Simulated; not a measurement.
# Dielectric response of CdO (001) films, part 5 of 5

Aim: the electronic and static ε of rocksalt CdO (001) from films of several thicknesses in a field.

Plane-wave DFT, PBE, built-in PAW.

So far. Step 24 (Relaxing in the field, 16 atoms, units 8, field 0.05 …): The dipole is 0.0593 e·Å. Step 25 (Field on, atoms free, 16 atoms, units 8, field -0.05 …): The dipole is -0.0593 e·Å.

**26. Response with the atoms relaxed, 16 atoms, units 8**

This step: plane-wave DFT, PBE, built-in PAW; response to a field along the normal, atoms relaxed.

Local field over the applied field, running mean. From the potentials at -0.05 and 0.05 V/Å; running mean over 2.35 Å, taken twice. Table of local field over applied field by z:

```
z (Å)  local field over applied field
    4                           0.998
    5                           0.986
    6                           0.908
    7                           0.657
    8                           0.262
    9                          0.0434
   10                         0.00551
   11                          0.0233
   12                          0.0380
   13                          0.0229
   14                          0.0170
   15                          0.0164
   16                          0.0172
   17                          0.0182
   18                          0.0181
   19                          0.0168
   20                          0.0145
   21                          0.0221
   22                          0.0299
   23                          0.0320
   24                          0.0222
   25                         -0.0109
   26                           0.145
   27                           0.483
   28                           0.808
   29                           0.970
   30                           0.995
```

The induced dipole is that of a conductor 19.44 Å thick.

**27. Electronic ε from the series**

This step: plane-wave DFT, PBE, built-in PAW; permittivity from the thickness series, atoms held.

Each added layer adds t(1 − 1/ε) to the dipole term, so the slope against thickness gives ε without a choice of where the film ends.

Numbers from this step:

```yaml
slope: 0.9654
intercept_of_the_fit: 2.239 Å
eps_of_the_interior: 28.88
```

Equivalent conductor thickness against distance between the outer atoms:

```
distance between the outer atoms (Å)  equivalent conductor thickness (Å)
                                4.83                                6.92
                                9.68                                11.5
                               16.95                                18.6
```

By hand, from the thinnest and the thickest film: slope = (18.609 − 6.918) / (16.945 − 4.827) = 0.965, so ε = 1/(1 − 0.965) = 28.4.

**28. Static ε from the series**

This step: plane-wave DFT, PBE, built-in PAW; permittivity from the thickness series, atoms relaxed.

The same fit for the relaxed films. The nearer its slope lies to 1, the more ε hangs on small errors.

This step gave:

```
slope                : 0.9807
intercept of the fit : 2.813 Å
ε of the interior    : 51.88
```

Equivalent conductor thickness against distance between the outer atoms:

```
distance between the outer atoms (Å)  equivalent conductor thickness (Å)
                                4.83                                7.56
                                9.68                                12.3
                               16.95                                19.4
```

By hand, from the thinnest and the thickest film: slope = (19.438 − 7.558) / (16.945 − 4.827) = 0.980, so ε = 1/(1 − 0.980) = 50.9. One nm of such a film has the capacitance of 3.9/50.9 = 0.077 nm of SiO₂ (its equivalent oxide thickness).

**29. The bulk crystal**

This step: plane-wave DFT, PBE, built-in PAW.

System of this step: rocksalt CdO. Symmetry: Fm-3m, No. 225, cubic system. Conventional cell: a = 4.700 Å, b = 4.700 Å, c = 4.700 Å, α = 90.00°, β = 90.00°, γ = 90.00°. Cd has 6 O at 2.35 Å nearest. Nearest to O lie 6 Cd at 2.35 Å. Farther neighbours and most contacts between anions are not listed.

Band edges are better read in the bulk than in a thin slab, where confinement and surface states shift them. The bulk run gives them against its mean potential.

The input, input.yaml:

```yaml
crystal:
  lattice:
    - [0.0, 2.35, 2.35]
    - [2.35, 0.0, 2.35]
    - [2.35, 2.35, 0.0]
  atoms:
    - { symbol: Cd, position: [0.0, 0.0, 0.0] }
    - { symbol: O, position: [0.5, 0.5, 0.5] }
kpoints:
  mp_grid: { grid: [10, 10, 10] }
  band_path: { path: [VBM, CBM], npoints: 1 }
hamiltonian:
  xc: pbe
scf:
  occupations: { method: fixed }
  convergence: { dr2_threshold: 1.0e-09 }
output:
  eigenvalues: true
checkpoint:
  write: bulk.run
  compress: false
  write_wavefunctions: false
```

Started as:

```
dft run input.yaml --threads 4 --pin off --max-ram 8192MiB --backend cpu --events-out ev --progress --plain --runs-dir out
```

Numbers of over 12 decimals in the logs are rounded to 6 here.

What it wrote:

```text
[...]
Crystal: 2 atoms, lattice volume = 25.956 Å³
Basis set: ecut = 420 eV, 531 PW (Γ)
Bands: 17, of which v1, the nominal top of the filled ones, is band 13 counted from 1 (12 counted from 0)
Symmetry: 48 space group operations
[...]
k-points: 47 of 1000
[...]
SCF iter   1: F=—  HF=-8821.419136 eV  |F-HF|=—  |Δ(HF+E_count)|=         —  Δρ=1.18e-3  dr2=2.12e-4  ethr=1.77e-3  ⟨swp⟩=4.2  Hψ=3143  notcnv=0  defer=86
[...]
SCF iter   7: F=-8821.419548 eV  HF=-8821.419548 eV  |F-HF|=9.09e-12  |Δ(HF+E_count)|=  3.82e-10  Δρ=3.32e-7  dr2=2.16e-11  ethr=3.85e-12  ⟨swp⟩=3.3  Hψ=2296  notcnv=0
SCF 1 converged in 7 iterations: F = -8821.419548 eV  dr2 = 2.16e-11
[...]
WARN: the band path's VBM lies 0.411 eV over its CBM: any gap on the run's own k-points comes from their sampling
[...]
SCF converged after 7 iterations
Free energy (F): -8821.419548 eV
[...]
Internal energy: -8821.419548 eV  (E = F + TS)
E sigma→0 (E₀):  -8821.419548 eV
Fermi energy:    12.685665 eV
[...]
--- Band table (eV; the first three rows and the last of 47) ---
  k-point 0: bands = [... 9 lower, 6.2883, 11.3271, 11.3271, 11.3271, 12.2747, 27.2019, 29.7186, 29.7186]
  k-point 1: bands = [... 9 lower, 6.2208, 10.4572, 11.4674, 11.4674, 13.2930, 26.1611, 28.8574, 28.8574]
  k-point 2: bands = [... 9 lower, 6.2250, 9.5469, 11.8195, 11.8195, 14.6660, 23.9545, 27.3108, 27.3108]
  k-point 46: bands = [... 9 lower, 6.8820, 9.3927, 9.9563, 10.7886, 18.4270, 21.3955, 21.9214, 23.7522]
```

The job ended after 0.7 s (4 threads of Arm Neoverse V2, shared host; peak memory 0.27 GiB; 1.9 s of CPU time).

**30. Band edges against the vacuum**

This step: plane-wave DFT, PBE, built-in PAW; band edges against the vacuum, bulk levels by PBE.

System of this step: CdO (001), 8 units. The cell holds 16 atoms: 8 Cd and 8 O. Its edges and angles: a = 3.323 Å, b = 3.323 Å, c = 34.450 Å, α = 90.0°, β = 90.0°, γ = 90.0°. It derives from CdO (rocksalt CdO). Vacuum lies along c.

The averaged potential in the middle of the thickest slab ties the bulk's levels to the vacuum level.

The input, align.yaml:

```yaml
surface:
  bulk: { run: bulk.run }
  slab: { run: end8.run, axis: 3 }
  face: plus
  period: 2.35
```

Started as:

```
dft align-bands align.yaml -- --threads 4 --pin off
```

What it wrote:

```text
Error: surface.bulk (bulk.run): the run's report holds no band edges: run a crystal with a gap at scf.occupations.method: fixed (a smearing can hide a gap that it is not narrow beside), with an empty band (scf.n_extra_bands) and scf.self_checks: high or output.eigenvalues: true, and of a metal say metal: true
```

It took 0.03 s on 4 threads.

The input was rejected at the start.

The program's message: “Error: surface.bulk (bulk.run): the run's report holds no band edges: run a crystal with a gap at scf.occupations.method: fixed (a smearing can hide a gap that it is not narrow beside), with an empty …”

**31. Varying the input: scf.mixing.preconditioner = "kerker_dos"**

This step: plane-wave DFT, PBE, built-in PAW.

System of this step: CdO (001), 3 units. The cell holds 6 atoms: 3 Cd and 3 O. Cell: a = 3.323 Å, b = 3.323 Å, c = 22.700 Å, α = 90.0°, β = 90.0°, γ = 90.0°. It derives from CdO (rocksalt CdO). Vacuum lies along c.

A run with a changed input: it repeats the earlier run at 0.1 V/Å, 3 units with scf.mixing.preconditioner to kerker_dos.

The input, input.yaml:

```yaml
crystal:
  lattice:
    - [3.32340187, 0.0, 0.0]
    - [0.0, 3.32340187, 0.0]
    - [0.0, 0.0, 22.7]
  atoms:
    - { symbol: Cd, position: [0.5, 0.5, 0.3941753121] }
    - { symbol: O, position: [0.0, 0.0, 0.3936709824] }
    - { symbol: Cd, position: [0.0, 0.0, 0.4999999865] }
    - { symbol: O, position: [0.5, 0.5, 0.5000000091] }
    - { symbol: Cd, position: [0.5, 0.5, 0.6058247054] }
    - { symbol: O, position: [0.0, 0.0, 0.6063290046] }
kpoints:
  mp_grid: { grid: [10, 10, 1] }
hamiltonian:
  xc: pbe
scf:
  occupations: { method: fermi_dirac, width: 0.03 }
  convergence: { dr2_threshold: 1.0e-10 }
  mixing: { preconditioner: kerker_dos }
efield:
  axis: 3
  dipole_correction: true
  ramp_position: 0.9644
  ramp_width: 0.0712
  amplitude: 0.1
output:
  write_potential: true
  write_density: true
  volumetric_format: npy
```

Started as:

```
dft run input.yaml --threads 4 --pin off --max-ram 8192MiB --backend cpu --events-out ev --progress --plain --runs-dir out
```

What it wrote:

```text
[...]
Crystal: 6 atoms, lattice volume = 250.721 Å³
Basis set: ecut = 420 eV, 4947 PW (Γ)
Bands: 47, of which v1, the nominal top of the filled ones, is band 39 counted from 1 (38 counted from 0)
Symmetry: 8 space group operations
k-points: 21 of 100
[...]
SCF iter   1: F=—  HF=-26469.743394 eV  |F-HF|=—  |Δ(HF+E_count)|=         —  Δρ=8.65e-2  dr2=2.35e1  ethr=3.10e-3  p=0.045 e·Å  D=3.24e-2 V/Å  ΔV_dip=-0.74 eV  dr2_dipole=4.87e-4  V_vac-E_F(+/−)=8.29/6.99 eV  ⟨swp⟩=8.0  Hψ=4155  notcnv=0
[...]
SCF iter  25: F=-26463.634763 eV  HF=-26463.634763 eV  |F-HF|=9.09e-11  |Δ(HF+E_count)|=   1.54e-9  Δρ=5.93e-8  dr2=5.49e-11  ethr=1.00e-12  p=0.042 e·Å  D=3.05e-2 V/Å  ΔV_dip=-0.69 eV  dr2_dipole=1.43e-11  V_vac-E_F(+/−)=5.45/4.10 eV  ⟨swp⟩=3.2  Hψ=2415  notcnv=0
SCF 1 converged in 25 iterations: F = -26463.634763 eV  dr2 = 5.49e-11
[...]
SCF converged after 25 iterations
Stability not checked: this state was not tested for a lower state beside it, because the mixer in use, unlike msr1, does not test its closes by its own steps (another_mixer; see scf.mixing.algorithm and scf.lower_state_search)
an eigenvalue changed by more than its tolerance at an iteration that met the thresholds in force, so the SCF went on 2 times, its first undamped step at iteration 24: the last check found none over its tolerance
Free energy (F): -26463.634763 eV
[...]
Internal energy: -26463.633104 eV  (E = F + TS)
E sigma→0 (E₀):  -26463.633934 eV
Entropy (-TS):   -0.001658 eV (-0.276 meV/atom)
Fermi energy:    0.646671 eV
Dipole field:    D = 0.030479 V/Å  (p = 0.042231 e·Å, saw-weighted, corrected)
Work function:   not extracted (applied field tilts the vacuum); planar V_es + V_field profile in the machine report
[...]
--- Band table (eV; the first three rows and the last of 21) ---
  k-point 0: bands = [... 35 lower, -1.0078, -1.0078, -0.7828, -0.7828, 0.4483, 1.9557, 3.8872, 4.9146, ... 4 higher]
  k-point 1: bands = [... 35 lower, -0.8472, -0.8362, -0.6334, -0.5735, 1.0752, 2.1767, 4.0378, 5.0669, ... 4 higher]
  k-point 2: bands = [... 35 lower, -0.5029, -0.4375, -0.3010, -0.2559, 2.1478, 2.7600, 4.3896, 5.5102, ... 4 higher]
  k-point 20: bands = [... 35 lower, -1.9040, -1.4390, -0.8939, -0.7817, 3.8342, 4.4364, 5.3955, 9.0787, ... 4 higher]
```

Elapsed: 12 s, on 4 threads; peak memory 0.64 GiB; 46 s of CPU time.

This step gave:

```
energy at zero smearing : -26463.6339 eV
dipole along the normal : 0.04223 e·Å
```

```
                     quantity  this run  earlier run  difference
dipole along the normal (e·Å)   0.04223      0.04222      6.9e-6
```

The dipole moves by under 0.5 % or 5e-5 e·Å. The run took 25 SCF cycles against 12.

**32. The same run with other settings**

Another changed input: it repeats the earlier run at 0.1 V/Å, 3 units with kpoints.mp_grid.grid from [10, 10, 1] to [8, 8, 1], scf.occupations.method from fermi_dirac to cold and scf.occupations.width from 0.03 to 0.05.

input.yaml: that of step 31 with these lines changed.

```diff
@@ -13,3 +13,3 @@
 kpoints:
-  mp_grid: { grid: [10, 10, 1] }
+  mp_grid: { grid: [8, 8, 1] }
 hamiltonian:
@@ -17,5 +17,4 @@
 scf:
-  occupations: { method: fermi_dirac, width: 0.03 }
+  occupations: { method: cold, width: 0.05 }
   convergence: { dr2_threshold: 1.0e-10 }
-  mixing: { preconditioner: kerker_dos }
 efield:
```

What it wrote:

```text
[...]
Crystal: 6 atoms, lattice volume = 250.721 Å³
Basis set: ecut = 420 eV, 4947 PW (Γ)
Bands: 47, of which v1, the nominal top of the filled ones, is band 39 counted from 1 (38 counted from 0)
Symmetry: 8 space group operations
k-points: 15 of 64
[...]
SCF iter   1: F=—  HF=-26469.741806 eV  |F-HF|=—  |Δ(HF+E_count)|=         —  Δρ=8.65e-2  dr2=2.35e1  ethr=3.10e-3  p=0.045 e·Å  D=3.24e-2 V/Å  ΔV_dip=-0.74 eV  dr2_dipole=4.87e-4  V_vac-E_F(+/−)=8.27/6.97 eV  ⟨swp⟩=7.9  Hψ=2985  notcnv=0  defer=4
[...]
SCF iter  15: F=-26463.634389 eV  HF=-26463.634389 eV  |F-HF|=5.82e-11  |Δ(HF+E_count)|=  2.33e-10  S|Δr|=    0.00e0  Δρ=6.37e-8  dr2=5.99e-12  ethr=1.00e-12  p=0.043 e·Å  D=3.12e-2 V/Å  ΔV_dip=-0.71 eV  dr2_dipole=3.79e-18  V_vac-E_F(+/−)=5.47/4.14 eV  ⟨swp⟩=12.0  Hψ=2203  notcnv=0
SCF 1 converged in 15 iterations: F = -26463.634389 eV  dr2 = 5.99e-12
[...]
SCF converged after 15 iterations
[...]
Free energy (F): -26463.634389 eV
[...]
Internal energy: -26463.634303 eV  (E = F + TS)
E sigma→0 (E₀):  -26463.634360 eV
Entropy (-TS):   -0.000086 eV (-0.014 meV/atom)
Fermi energy:    0.613028 eV
Dipole field:    D = 0.031243 V/Å  (p = 0.043290 e·Å, saw-weighted, corrected)
Work function:   not extracted (applied field tilts the vacuum); planar V_es + V_field profile in the machine report
[...]
--- Band table (eV; the first three rows and the last of 15) ---
  k-point 0: bands = [... 35 lower, -1.0191, -1.0191, -0.7951, -0.7951, 0.4419, 1.9488, 3.8787, 4.9215, ... 4 higher]
  k-point 1: bands = [... 35 lower, -0.7772, -0.7738, -0.5672, -0.4959, 1.3208, 2.2879, 4.1060, 5.1584, ... 4 higher]
  k-point 2: bands = [... 35 lower, -0.3346, -0.2514, -0.2003, -0.0434, 2.7075, 3.1283, 4.5769, 5.8320, ... 4 higher]
  k-point 14: bands = [... 35 lower, -1.9154, -1.4488, -0.9019, -0.7939, 3.8296, 4.4308, 5.3859, 9.0699, ... 4 higher]
```

Elapsed: 5.4 s, on 4 threads; peak memory 0.59 GiB.

```
                     quantity  this run  earlier run  difference
dipole along the normal (e·Å)   0.04329      0.04222      0.0011
```

It moves by +0.00107 e·Å.

The change shows in the results, which are not taken further.

**33. Results**

```
electronic ε from the thickness series : 28.9
static ε from the thickness series     : 51.9
```

The films give an electronic ε of 28.9 and a static ε of 51.9. Ions raise ε from 28.9 to 51.9. A static value this large rests on a slope near 1, so small errors in the relaxed forces change it much, and it depends strongly on the in-plane lattice constant. Some films have no gap at this level, so their response is partly metallic. The in-plane lattice constants are held at typed bulk values. Semilocal functionals tend to overestimate the electronic ε a little.

[Logs are printed without paths, hosts, clocks, repeated set-up lines and the standing remarks that a program may print on its own settings, such as how far it seeks lower states.]

[Hosts, paths, dates, database ids (printed as entryN), source tags and the programs' standing remarks are cut or masked in the printed files.]

[Maps of the electrostatic potential energy from the program leave out the sawtooth potential of an applied field or a dipole correction, so their vacuum need not be flat; planar profiles and work functions include it.]
